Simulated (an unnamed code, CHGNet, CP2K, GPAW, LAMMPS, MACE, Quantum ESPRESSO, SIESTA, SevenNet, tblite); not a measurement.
## Finding the fault: CP2K, water on Al(111) at 330 K (96 atoms)

Program: CP2K 2026.2, a calculation on a cell of 36 Al, 20 O and 40 H, with vacuum.

File input.inp:

```
&GLOBAL
  PROJECT cell
  RUN_TYPE ENERGY_FORCE
  PRINT_LEVEL LOW
&END GLOBAL
&FORCE_EVAL
  METHOD QS
  &DFT
    BASIS_SET_FILE_NAME BASIS_MOLOPT_UZH
    POTENTIAL_FILE_NAME POTENTIAL_UZH
    &MGRID
      CUTOFF 600
      REL_CUTOFF 50
      NGRIDS 5
    &END MGRID
    &QS
      EPS_DEFAULT 1.0E-12
    &END QS
    &SCF
      SCF_GUESS ATOMIC
      EPS_SCF 1.0E-06
      MAX_SCF 5
      ADDED_MOS 37
      &DIAGONALIZATION
        ALGORITHM STANDARD
      &END DIAGONALIZATION
      &SMEAR ON
        METHOD FERMI_DIRAC
        ELECTRONIC_TEMPERATURE [K] 580
      &END SMEAR
      &MIXING
        METHOD BROYDEN_MIXING
        ALPHA 0.15
        NBROYDEN 8
      &END MIXING
      &PRINT
        &RESTART OFF
        &END RESTART
      &END PRINT
    &END SCF
    &XC
      &XC_FUNCTIONAL PBE
      &END XC_FUNCTIONAL
    &END XC
    &PRINT
      &MULLIKEN ON
      &END MULLIKEN
      &HIRSHFELD ON
        SHAPE_FUNCTION DENSITY
      &END HIRSHFELD
      &MO ON
        EIGENVALUES T
        OCCUPATION_NUMBERS T
        MO_INDEX_RANGE 123 146
        &EACH
          QS_SCF 0
        &END EACH
        ADD_LAST NUMERIC
      &END MO
    &END PRINT
  &END DFT
  &SUBSYS
    &CELL
      A 8.59135 0.00000 0.00000
      B 0.00000 9.92043 0.00000
      C 0.00000 0.00000 23.01741
    &END CELL
    &COORD
      SCALED
      Al 0.16667 0.08333 0.00000
      Al 0.50000 0.08333 0.00000
      Al 0.83334 0.08333 0.00000
      Al 0.00000 0.33333 0.00000
      Al 0.33334 0.33333 0.00000
      Al 0.66667 0.33333 0.00000
      Al 0.16667 0.58333 0.00000
      Al 0.50000 0.58333 0.00000
      Al 0.83334 0.58333 0.00000
      Al 0.00000 0.83333 0.00000
[... 82 atom lines left out ...]
      H 0.70766 0.82295 0.39394
      O 0.03849 0.98938 0.49149
      H 0.04059 0.88878 0.48881
      H 0.14714 0.02412 0.49581
    &END COORD
    &KIND Al
      BASIS_SET DZVP-MOLOPT-PBE-GTH-q3
      POTENTIAL GTH-PBE-q3
    &END KIND
    &KIND O
      BASIS_SET DZVP-MOLOPT-PBE-GTH-q6
      POTENTIAL GTH-PBE-q6
    &END KIND
    &KIND H
      BASIS_SET DZVP-MOLOPT-PBE-GTH-q1
      POTENTIAL GTH-PBE-q1
    &END KIND
  &END SUBSYS
  &PRINT
    &FORCES ON
    &END FORCES
  &END PRINT
&END FORCE_EVAL
```

Run with:

```bash
$ OMP_NUM_THREADS=2 cp2k.psmp -i input.inp > output.txt
```

Numbers of over 12 decimals in the logs are rounded to 6 here.

The log of the run:

```text
CP2K| version string:                                       CP2K version 2026.2
 CP2K| Input file name                                                 input.inp
 GLOBAL| Basis set file name                                    BASIS_MOLOPT_UZH
 GLOBAL| Potential file name                                       POTENTIAL_UZH
 GLOBAL| Run type                                                   ENERGY_FORCE
 GLOBAL| Total number of message passing processes                             1
 GLOBAL| Number of threads for this process                                    2
 TOTAL NUMBERS AND MAXIMUM NUMBERS
  Total number of            - Atomic kinds:                                   3
                             - Atoms:                                         96
                             - Shell sets:                                    96
                             - Shells:                                       400
                             - Primitive Cartesian functions:                444
                             - Cartesian basis functions:                    984
                             - Spherical basis functions:                    928
  Maximum angular momentum of- Orbital basis functions:                        2
                             - Local part of the GTH pseudopotential:          2
                             - Non-local part of the GTH pseudopotential:      2
 SCF PARAMETERS         Density guess:                                    ATOMIC
                        max_scf:                                               5
                        eps_scf:                                        1.00E-06
                        added MOs                                        37    0
                        Mixing method:                            BROYDEN_MIXING
                                                charge density mixing in g-space
                        Smear method:                                FERMI_DIRAC
                        Electronic temperature [K]:                        580.0
                        Electronic temperature [a.u.]:                  1.84E-03
                        Accuracy threshold:                             1.00E-10
 Extrapolation method: initial_guess
 Number of electrons:                                                        268
 Number of occupied orbitals:                                                134
 Number of molecular orbitals:                                               171
 Number of orbital functions:                                                928
 Number of independent orbital functions:                                    928
 SCF WAVEFUNCTION OPTIMIZATION
  Step     Update method    Convergence         Total energy    Change
     1 NoMix/Diag. 0.15E+00     1.05187426      -420.3501506676 -4.20E+02
     2 Broy./Diag. 0.15E+00     0.07624148      -383.3140167858  3.70E+01
     3 Broy./Diag. 0.15E+00     0.14103921      -402.5757157544 -1.93E+01
     4 Broy./Diag. 0.15E+00     0.01897351      -419.4165605105 -1.68E+01
     5 Broy./Diag. 0.15E+00     0.02889203      -417.2701336761  2.15E+00
  Leaving inner SCF loop after reaching     5 steps.
  Electronic density on regular grids:       -268.0000000000        0.0000000000
  Core density on regular grids:              267.9999999996       -0.0000000004
  Total charge density on r-space grids:       -0.0000000004
  Total charge density g-space grids:          -0.0000000004
  Overlap energy of the core charge distribution:               2.90654e-07
  Self energy of the core charge distribution:              -1090.189340
  Core Hamiltonian energy:                                    301.476315
  Hartree energy:                                             483.930217
  Exchange-correlation energy:                               -112.486139
  Electronic entropic energy:                                  -0.00128372
  Fermi energy:                                                 0.010985
  Total energy:                                              -417.270134
  Total energy (extrapolated to T->0):                       -417.269492
 *   ___                                                                       *
 *  /   \                                                                      *
 * [ABORT]                                                                     *
 *  \___/     SCF run NOT converged. To continue the calculation regardless,   *
 *    |             please set the keyword IGNORE_CONVERGENCE_FAILURE.         *
 *  O/|                                                                        *
 * /| |                                                                        *
```

The job ended after 94 s (2 threads of Arm Neoverse N1, shared host; peak memory 4.2 GiB).

Banners, paths, timers and routine set-up lines are dropped from the logs unmarked, and long logs keep their key lines alone; longer cuts are marked.

Why should this run not be trusted?

Too few SCF iterations: iteration limit 5.

The run ended unconverged.

[Also dropped from logs without a mark: logging warnings of Python, and SIESTA's first energy breakdown and zero terms.]

[Logs are printed without paths, hosts, clocks, repeated set-up lines and the standing remarks that a program may print on its own settings, such as how far it seeks lower states.]

[Hosts, paths, dates, database ids (printed as entryN), source tags and the programs' standing remarks are cut or masked in the printed files.]

[This study's Quantum ESPRESSO runs used version 7.5.]
